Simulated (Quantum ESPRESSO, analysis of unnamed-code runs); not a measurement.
# Vibrations at Be_Zn in ZnO (P6_3mc) from displaced atoms (Quantum ESPRESSO)

Aim: the highest vibrational modes at Be_Zn in ZnO (P6_3mc), charge 0, from forces under small displacements. Model: a cell of 72 host atoms with 1 Zn taken out and 1 Be put in.

Main program and level: Quantum ESPRESSO 7.5; Quantum ESPRESSO plane-wave DFT, PBE, GBRV 1.5 PBE potentials; relaxation and finite-displacement force constants of a defect supercell.

## 1. The starting structure

The cell holds 72 atoms: 35 Zn, 36 O and 1 Be. Its edges and angles: a = 9.843 Å, b = 9.843 Å, c = 10.592 Å, α = 90.0°, β = 90.0°, γ = 120.0°. It derives from ZnO. Nearest the centre at fractional (0.444, 0.556, 0.001): Be34 at 0.02 Å, O48 at 2.00 Å, O16 at 2.01 Å, O35 at 2.01 Å, O40 at 2.01 Å, Zn9 at 3.23 Å, Zn33 at 3.25 Å, Zn41 at 3.25 Å.

The host's cell was relaxed beforehand at this level; the supercell's shortest repeat is 9.8 Å, and it is sampled at the zone centre.

## 2. Relaxation

Harmonic modes want a structure without forces; the start is slightly displaced and has no symmetry.

Contents of pw.in:

```
&CONTROL
  calculation = 'relax'
  prefix = 'pwscf'
  outdir = './tmp'
  pseudo_dir = './pseudo'
  tprnfor = .true.
  disk_io = 'low'
  nstep = 90
  forc_conv_thr = 0.00047
  etot_conv_thr = 0.0001
/
&SYSTEM
  ibrav = 0
  nat = 72
  ntyp = 3
  ecutwfc = 45
  ecutrho = 360
  nbnd = 468
  occupations = 'smearing'
  smearing = 'fd'
  degauss = 0.00073499
  nosym = .true.
/
&ELECTRONS
  conv_thr = 7d-08
  electron_maxstep = 100
  mixing_beta = 0.5
/
&IONS
  ion_dynamics = 'bfgs'
/
ATOMIC_SPECIES
Zn    65.3800 zn_pbe_v1.uspp.F.UPF
O     15.9990 o_pbe_v1.2.uspp.F.UPF
Be     9.0122 be_pbe_v1.4.uspp.F.UPF
CELL_PARAMETERS angstrom
   9.8427201676    0.0000000000    0.0000000000
  -4.9213600838    8.5240470081    0.0000000000
   0.0000000000    0.0000000000   10.5922940012
ATOMIC_POSITIONS crystal
Zn     0.2198348493    0.1087805990    0.2503783492
Zn     0.1127514217    0.2242213557    0.0008854179
O      0.1095783928    0.2208412238    0.1913302567
[... 1 atom line left out ...]
Zn     0.2221696557    0.1139267076    0.7510173667
[... 2 atom lines left out ...]
O      0.2230100479    0.1110000959    0.9394352323
Zn     0.2235766583    0.4459047625    0.2484033355
Zn     0.1098569372    0.5538297086    0.0004848508
O      0.1091642806    0.5555919661    0.1902162890
[... 1 atom line left out ...]
Zn     0.2193666729    0.4420596452    0.7510483845
[... 2 atom lines left out ...]
O      0.2223109917    0.4445212238    0.9374540771
Zn     0.2216414343    0.7773276559    0.2520923719
[... 3 atom lines left out ...]
Zn     0.2242496524    0.7792571494    0.7498710230
[... 2 atom lines left out ...]
O      0.2215320560    0.7775096613    0.9406131821
[... 1 atom line left out ...]
Zn     0.4414087802    0.2201085873   -0.0010861071
O      0.4456007928    0.2215876509    0.1888948322
[... 5 atom lines left out ...]
Zn     0.5552519718    0.4449109311    0.2500726322
Be     0.4430803536    0.5542862375   -0.0000059842
O      0.4443539653    0.5548862395    0.1904121781
[... 1 atom line left out ...]
Zn     0.5585034277    0.4450564948    0.7493969023
[... 1 atom line left out ...]
O      0.4426049108    0.5538073874    0.6903380824
O      0.5568983986    0.4438724402    0.9408658790
Zn     0.5573453088    0.7756404281    0.2510947436
Zn     0.4430454419    0.8870248879   -0.0007226666
O      0.4448028899    0.8896523714    0.1895171429
[... 1 atom line left out ...]
Zn     0.5572853483    0.7785897072    0.7514211365
[... 1 atom line left out ...]
O      0.4447176720    0.8872714828    0.6897917082
O      0.5573194070    0.7788877894    0.9424626118
[... 9 atom lines left out ...]
Zn     0.7770926734    0.5571537593    0.0026311880
O      0.7736531749    0.5545895634    0.1897205218
[... 3 atom lines left out ...]
O      0.7757801606    0.5545465254    0.6903217439
[... 1 atom line left out ...]
Zn     0.8880049527    0.7786688716    0.2510839743
Zn     0.7806249452    0.8888624944   -0.0011632591
O      0.7774611359    0.8914407642    0.1895050473
[... 1 atom line left out ...]
Zn     0.8898080373    0.7759925892    0.7516741662
[... 2 atom lines left out ...]
O      0.8903963233    0.7797808914    0.9400707235
K_POINTS gamma
```

The run is started by

```sh
OMP_NUM_THREADS=1 mpirun -n 4 pw.x -in pw.in > pw.out
```

Log:

```text
[shortened: banners, details of potentials and solvers, and blank lines are left out]
     gamma-point specific algorithms are used
     one sub-group per band group will be used
     scalapack distributed-memory algorithm (size of sub-group:  2*  2 procs)
     bravais-lattice index     =            0
     lattice parameter (alat)  =      18.6000  a.u.
     unit-cell volume          =    5997.1872 (a.u.)^3
     number of atoms/cell      =           72
     number of atomic types    =            3
     number of electrons       =       920.00
     number of Kohn-Sham states=          468
     kinetic-energy cutoff     =      45.0000  Ry
     charge density cutoff     =     360.0000  Ry
     scf convergence threshold =      7.0E-08
     mixing beta               =       0.5000
     number of iterations used =            8  plain     mixing
     energy convergence thresh.=      1.0E-04
     force convergence thresh. =      4.7E-04
     Exchange-correlation=  SLA  PW   PBX  PBC
                           (   1   4   3   4   0   0   0)
     nstep                     =           90
     crystal axes: (cart. coord. in units of alat)
               a(1) = (   1.000000   0.000000   0.000000 )
               a(2) = (  -0.500000   0.866026   0.000000 )
               a(3) = (   0.000000   0.000000   1.076155 )
     PseudoPot. # 1 for Zn read from file:
     zn_pbe_v1.uspp.F.UPF
     Pseudo is Ultrasoft, Zval = 20.0
[...]
PseudoPot. # 2 for O  read from file:
     o_pbe_v1.2.uspp.F.UPF
     Pseudo is Ultrasoft + core correction, Zval =  6.0
[...]
PseudoPot. # 3 for Be read from file:
     be_pbe_v1.4.uspp.F.UPF
     Pseudo is Ultrasoft, Zval =  4.0
[...]
atomic species   valence    mass     pseudopotential
     Zn               20.00    65.38000     Zn( 1.00)
     O                 6.00    15.99900     O ( 1.00)
     Be                4.00     9.01220     Be( 1.00)
     No symmetry found
     site n.     atom                  positions (alat units)
         1        Zn     tau(   1) = (   0.1654445   0.0942068   0.2694460  )
         2        Zn     tau(   2) = (   0.0006407   0.1941814   0.0009528  )
         3        O      tau(   3) = (  -0.0008422   0.1912541   0.2059010  )
         4        O      tau(   4) = (   0.1691580   0.0966407   0.4719192  )
[...]
number of k points=     1  Fermi-Dirac smearing, width (Ry)=  0.0007
                       cart. coord. in units 2pi/alat
        k(    1) = (   0.0000000   0.0000000   0.0000000), wk =   2.0000000
     Dense  grid:   345967 G-vectors     FFT dimensions: ( 120, 120, 125)
     Smooth grid:   122344 G-vectors     FFT dimensions: (  80,  80,  90)
     Check: negative core charge=   -0.000002
     starting charge     919.9949, renormalised to     920.0000
     Self-consistent Calculation
     iteration #  1     ecut=    45.00 Ry     beta= 0.50
     total energy              =  -17341.30745234 Ry
     estimated scf accuracy    <      16.55967295 Ry
     iteration #  2     ecut=    45.00 Ry     beta= 0.50
     total energy              =  -17346.22740980 Ry
     estimated scf accuracy    <       7.36168296 Ry
     iteration #  3     ecut=    45.00 Ry     beta= 0.50
     total energy              =  -17347.49042477 Ry
     estimated scf accuracy    <       0.17998073 Ry
[...]
[... 121 further cycles ...]
[...]
estimated scf accuracy    <       0.00000005 Ry
     iteration #  5     ecut=    45.00 Ry     beta= 0.50
     total energy              =  -17347.65527079 Ry
     estimated scf accuracy    <       0.00000001 Ry
     iteration #  6     ecut=    45.00 Ry     beta= 0.50
     total energy              =  -17347.65527079 Ry
     estimated scf accuracy    <          1.2E-09 Ry
     iteration #  7     ecut=    45.00 Ry     beta= 0.50
     End of self-consistent calculation
          k = 0.0000 0.0000 0.0000 ( 15280 PWs)   bands (ev):
  -115.4490-115.4482-115.4478-115.4477-115.4470-115.4466-115.4184-115.4184
  -115.4180-115.3784-115.3783-115.3768-115.3584-115.3573-115.3573-115.3568
  -115.3565-115.3562-115.3499-115.3455-115.3455-115.3447-115.3426-115.3423
  -115.3417-115.3284-115.3277-115.3276-115.3273-115.3260-115.3232-115.3091
  -115.3086-115.3073-115.3056 -89.8334 -69.6628 -69.6620 -69.6615 -69.6611
   -69.6605 -69.6601 -69.6396 -69.6388 -69.6385 -69.6381 -69.6376 -69.6372
   -69.6277 -69.6270 -69.6267 -69.6264 -69.6258 -69.6252 -69.6223 -69.6218
   -69.6215 -69.6193 -69.6191 -69.6187 -69.5983 -69.5980 -69.5974 -69.5922
   -69.5918 -69.5905 -69.5690 -69.5688 -69.5673 -69.5593 -69.5587 -69.5574
[...]
the Fermi energy is     8.3353 ev
!    total energy              =  -17347.65527079 Ry
     estimated scf accuracy    <          8.7E-11 Ry
     smearing contrib. (-TS)   =      -0.00000000 Ry
     internal energy E=F+TS    =  -17347.65527079 Ry
     The total energy is F=E-TS. E is the sum of the following terms:
     one-electron contribution =  -14416.02486724 Ry
     hartree contribution      =    7569.02930819 Ry
     xc contribution           =   -1747.86827967 Ry
     ewald contribution        =   -8752.79143207 Ry
     convergence has been achieved in   7 iterations
     Forces acting on atoms (cartesian axes, Ry/au):
     atom    1 type  1   force =     0.00023932    0.00029245    0.00003275
     atom    2 type  1   force =    -0.00000336   -0.00008082    0.00009204
     atom    3 type  2   force =     0.00019472    0.00007863   -0.00012706
     atom    4 type  2   force =     0.00009067   -0.00024397    0.00036553
[...]
Total force =     0.002221     Total SCF correction =     0.000068
     Energy error            =      1.8E-05 Ry
     Gradient error          =      6.5E-04 Ry/Bohr
     number of scf cycles    =  18
     number of bfgs steps    =  17
     energy             old  =  -17347.6552527691 Ry
     energy             new  =  -17347.6552707903 Ry
     CASE: energy            _new < energy            _old
     new trust radius        =       0.0014860887 bohr
     new conv_thr            =       0.0000000007 Ry
ATOMIC_POSITIONS (crystal)
Zn               0.2219323577        0.1112736902        0.2512953892
Zn               0.1167205992        0.2279086481        0.0001261333
O                0.1110851737        0.2223829429        0.1893185252
O                0.2225939260        0.1123623301        0.4410880426
[...]
Check: negative core charge=   -0.000002
     Self-consistent Calculation
     iteration #  1     ecut=    45.00 Ry     beta= 0.50
     total energy              =  -17347.65527693 Ry
     estimated scf accuracy    <       0.00000346 Ry
     iteration #  2     ecut=    45.00 Ry     beta= 0.50
     total energy              =  -17347.65527751 Ry
     estimated scf accuracy    <       0.00000080 Ry
     iteration #  3     ecut=    45.00 Ry     beta= 0.50
     total energy              =  -17347.65527769 Ry
     estimated scf accuracy    <       0.00000017 Ry
     iteration #  4     ecut=    45.00 Ry     beta= 0.50
     total energy              =  -17347.65527772 Ry
     estimated scf accuracy    <       0.00000002 Ry
     iteration #  5     ecut=    45.00 Ry     beta= 0.50
     total energy              =  -17347.65527773 Ry
     estimated scf accuracy    <          3.4E-09 Ry
     iteration #  6     ecut=    45.00 Ry     beta= 0.50
     End of self-consistent calculation
          k = 0.0000 0.0000 0.0000 ( 15280 PWs)   bands (ev):
  -115.4471-115.4470-115.4469-115.4468-115.4467-115.4465-115.4170-115.4168
  -115.4165-115.3768-115.3764-115.3755-115.3583-115.3575-115.3574-115.3573
  -115.3572-115.3570-115.3529-115.3466-115.3461-115.3455-115.3423-115.3420
  -115.3418-115.3283-115.3281-115.3281-115.3266-115.3247-115.3238-115.3100
  -115.3098-115.3096-115.3076 -89.8350 -69.6610 -69.6607 -69.6606 -69.6603
   -69.6602 -69.6599 -69.6378 -69.6376 -69.6375 -69.6373 -69.6372 -69.6370
   -69.6261 -69.6258 -69.6257 -69.6255 -69.6254 -69.6251 -69.6209 -69.6203
   -69.6201 -69.6179 -69.6176 -69.6170 -69.5967 -69.5963 -69.5961 -69.5907
   -69.5899 -69.5892 -69.5674 -69.5670 -69.5660 -69.5575 -69.5572 -69.5568
[...]
the Fermi energy is     8.3358 ev
!    total energy              =  -17347.65527773 Ry
     estimated scf accuracy    <          3.1E-10 Ry
     smearing contrib. (-TS)   =      -0.00000000 Ry
     internal energy E=F+TS    =  -17347.65527773 Ry
     The total energy is F=E-TS. E is the sum of the following terms:
     one-electron contribution =  -14416.19475190 Ry
     hartree contribution      =    7569.11546013 Ry
     xc contribution           =   -1747.86846075 Ry
     ewald contribution        =   -8752.70752520 Ry
     convergence has been achieved in   6 iterations
     Forces acting on atoms (cartesian axes, Ry/au):
     atom    1 type  1   force =     0.00014173    0.00029226   -0.00002708
     atom    2 type  1   force =     0.00002298    0.00005496    0.00009605
     atom    3 type  2   force =     0.00011513   -0.00004751   -0.00004073
     atom    4 type  2   force =     0.00003757   -0.00005530    0.00022458
[...]
Total force =     0.001541     Total SCF correction =     0.000067
     Energy error            =      6.9E-06 Ry
     Gradient error          =      3.8E-04 Ry/Bohr
     bfgs converged in  19 scf cycles and  18 bfgs steps
     (criteria: energy <  1.0E-04 Ry, force <  4.7E-04 Ry/Bohr)
     End of BFGS Geometry Optimization
     Final energy             =  -17347.6552777254 Ry
Begin final coordinates
ATOMIC_POSITIONS (crystal)
Zn               0.2219323577        0.1112736902        0.2512953892
Zn               0.1167205992        0.2279086481        0.0001261333
O                0.1110851737        0.2223829429        0.1893185252
O                0.2225939260        0.1123623301        0.4410880426
[...]
End final coordinates
   JOB DONE.
```

Run time: 27 min. Hardware: 4 MPI ranks of Arm Neoverse V1, shared host; peak memory 2.3 GiB.

The steps of the relaxation:

| step | energy less that of the first step (eV) |
| --- | --- |
| 0 | 0.0000 |
| 1 | -0.4952 |
| 2 | -0.9190 |
| 3 | -1.3581 |
| 4 | -1.5554 |
| 5 | -1.6025 |
| 6 | -1.6546 |
| 7 | -1.6852 |
| 8 | -1.6917 |
| 9 | -1.6986 |
| 10 | -1.7015 |
| 11 | -1.7034 |
| 12 | -1.7048 |
| 13 | -1.7058 |
| 14 | -1.7066 |
| 15 | -1.7071 |
| 16 | -1.7075 |
| 17 | -1.7078 |
| 18 | -1.7079 |

The atoms that moved most (Å):

| atom | dx | dy | dz | length |
| --- | --- | --- | --- | --- |
| O35 | -0.004 | 0.004 | -0.288 | 0.288 |
| O40 | -0.233 | 0.128 | 0.091 | 0.281 |
| O16 | 0.214 | 0.124 | 0.128 | 0.278 |
| O48 | -0.011 | -0.260 | 0.074 | 0.270 |
| Zn37 | -0.067 | 0.018 | 0.095 | 0.117 |
| Zn13 | 0.055 | 0.046 | 0.077 | 0.106 |
| Zn41 | -0.028 | -0.032 | -0.082 | 0.093 |
| Zn45 | -0.011 | -0.053 | 0.074 | 0.092 |

First to last step the energy falls by 1.708 eV; the largest move, 0.29 Å, is that of O35.

## 3. Displaced atoms

Forces at +u and −u give one row of force constants by a central difference; the threshold is tighter, since small differences of forces are read.

5 atoms, the light atom and those nearest to it (O16, Be34, O35, O40 and O48) are moved by ±0.015 Å along x, y and z, one at a time: 30 runs. The first:

Contents of pw.in:

```
&CONTROL
  calculation = 'scf'
  prefix = 'pwscf'
  outdir = './tmp'
  pseudo_dir = './pseudo'
  tprnfor = .true.
  disk_io = 'low'
/
&SYSTEM
  ibrav = 0
  nat = 72
  ntyp = 3
  ecutwfc = 45
  ecutrho = 360
  nbnd = 468
  occupations = 'smearing'
  smearing = 'fd'
  degauss = 0.00073499
  nosym = .true.
/
&ELECTRONS
  conv_thr = 1d-09
  electron_maxstep = 100
  mixing_beta = 0.5
  startingpot = 'file'
  startingwfc = 'file'
/
ATOMIC_SPECIES
Zn    65.3800 zn_pbe_v1.uspp.F.UPF
O     15.9990 o_pbe_v1.2.uspp.F.UPF
Be     9.0122 be_pbe_v1.4.uspp.F.UPF
CELL_PARAMETERS angstrom
   9.8427201676    0.0000000000    0.0000000000
  -4.9213600838    8.5240470081    0.0000000000
   0.0000000000    0.0000000000   10.5922940012
ATOMIC_POSITIONS crystal
Zn     0.2219323577    0.1112736902    0.2512953892
Zn     0.1167205992    0.2279086481    0.0001261333
[... 13 atom lines left out ...]
O      0.2528064832    0.4590676588    0.9495098233
[... 17 atom lines left out ...]
Be     0.4442664021    0.5553930986    0.0021676156
O      0.4441930903    0.5553612540    0.1632597314
[... 4 atom lines left out ...]
O      0.5406922887    0.4588557841    0.9494560753
[... 4 atom lines left out ...]
Zn     0.5530098334    0.7723539029    0.7584154280
[... 2 atom lines left out ...]
O      0.5409710200    0.7484102600    0.9494736517
[... 23 atom lines left out ...]
O      0.8886247752    0.7775771236    0.9391770248
K_POINTS gamma
```

Log:

```text
[shortened: banners, details of potentials and solvers, and blank lines are left out]
[banner, memory and clock lines left out]
     gamma-point specific algorithms are used
     one sub-group per band group will be used
     bravais-lattice index     =            0
     lattice parameter (alat)  =      18.6000  a.u.
     unit-cell volume          =    5997.1872 (a.u.)^3
     number of atoms/cell      =           72
     number of atomic types    =            3
     number of electrons       =       920.00
     number of Kohn-Sham states=          468
     kinetic-energy cutoff     =      45.0000  Ry
     charge density cutoff     =     360.0000  Ry
     scf convergence threshold =      1.0E-09
     mixing beta               =       0.5000
     number of iterations used =            8  plain     mixing
     Exchange-correlation=  SLA  PW   PBX  PBC
                           (   1   4   3   4   0   0   0)
     crystal axes: (cart. coord. in units of alat)
[...]
Smooth grid:   122344 G-vectors     FFT dimensions: (  80,  80,  90)
     Check: negative core charge=   -0.000002
     The initial density is read from file :
     ./tmp/pwscf.save/charge-density
     Self-consistent Calculation
     iteration #  1     ecut=    45.00 Ry     beta= 0.50
     total energy              =  -17347.65110894 Ry
     estimated scf accuracy    <       0.02513989 Ry
     iteration #  2     ecut=    45.00 Ry     beta= 0.50
[...]
total energy              =  -17347.65519423 Ry
     estimated scf accuracy    <          1.2E-09 Ry
     iteration # 10     ecut=    45.00 Ry     beta= 0.50
[...]
k = 0.0000 0.0000 0.0000 ( 15280 PWs)   bands (ev):
[...]
the Fermi energy is     8.3357 ev
!    total energy              =  -17347.65519423 Ry
     estimated scf accuracy    <          3.0E-10 Ry
[...]
convergence has been achieved in  10 iterations
     Forces acting on atoms (cartesian axes, Ry/au):
     atom    1 type  1   force =     0.00019353    0.00033415   -0.00004427
[...]
Total force =     0.006974     Total SCF correction =     0.000084
```

Wall time 1.7 min (4 MPI ranks); peak memory 2.1 GiB.

Force on Be34 when it is itself moved (eV/Å):

| move | Fx | Fy | Fz |
| --- | --- | --- | --- |
| −x | 0.1385 | 0.0043 | 0.0028 |
| +x | -0.1379 | 0.0043 | 0.0028 |
| −y | 0.0003 | 0.1368 | 0.0028 |
| +y | 0.0003 | -0.1392 | 0.0027 |
| −z | 0.0003 | 0.0016 | 0.1527 |
| +z | 0.0003 | 0.0015 | -0.1591 |

The 30 runs took 50 min together.

## 4. The modes

The force constants among the moved atoms are symmetrised, corrected on the diagonal by the sum over all atoms, weighted by the masses and diagonalised.

Frequencies (cm⁻¹): 315, 315, 320, 368, 377, 377, 429, 429, 438, 438, 450, 525, 570, 570, 602.

The highest, neighbours within 1.3 cm⁻¹ together:

| mode (cm⁻¹) | modes | mostly on | share |
| --- | --- | --- | --- |
| 602 | 1 | Be34 | 0.80 |
| 570 | 2 | Be34 | 0.76 |
| 525 | 1 | 4 O atoms | 0.98 |
| 450 | 1 | 4 O atoms | 0.98 |
| 438 | 2 | 4 O atoms | 0.94 |
| 429 | 2 | 4 O atoms | 0.98 |
| 377 | 2 | 4 O atoms | 1.00 |
| 368 | 1 | 3 O atoms | 1.00 |

## 5. Summary of results

* atoms displaced: 5
* highest modes: 602, 570 (2 modes), 525, 450 cm⁻¹
* highest mode lies on: Be34, share 0.80

**Reading.** The highest mode lies at 602 cm⁻¹, with a share of 0.80 on Be34. In the relaxed cell the nearest neighbours of Be34 are O35 at 1.71 Å, O16 at 1.74 Å and O40 at 1.74 Å. The host's spectrum isn't part of this session; modes inside it are discrete here only because the other atoms are held. The runs told in this session's steps took 78 min of wall time together, on 4 MPI ranks. Limits: harmonic modes at zero temperature, one cell at the zone centre, and PBE's own bond lengths, which move frequencies by a few per cent; hydrogen in a bridge or a short hydrogen bond is strongly anharmonic, and modes on the outer displaced atoms depend on the cut.

[Logs are printed without paths, hosts, clocks, repeated set-up lines and the standing remarks that a program may print on its own settings, such as how far it seeks lower states.]

[Hosts, paths, dates, database ids (printed as entryN), source tags and the programs' standing remarks are cut or masked in the printed files.]
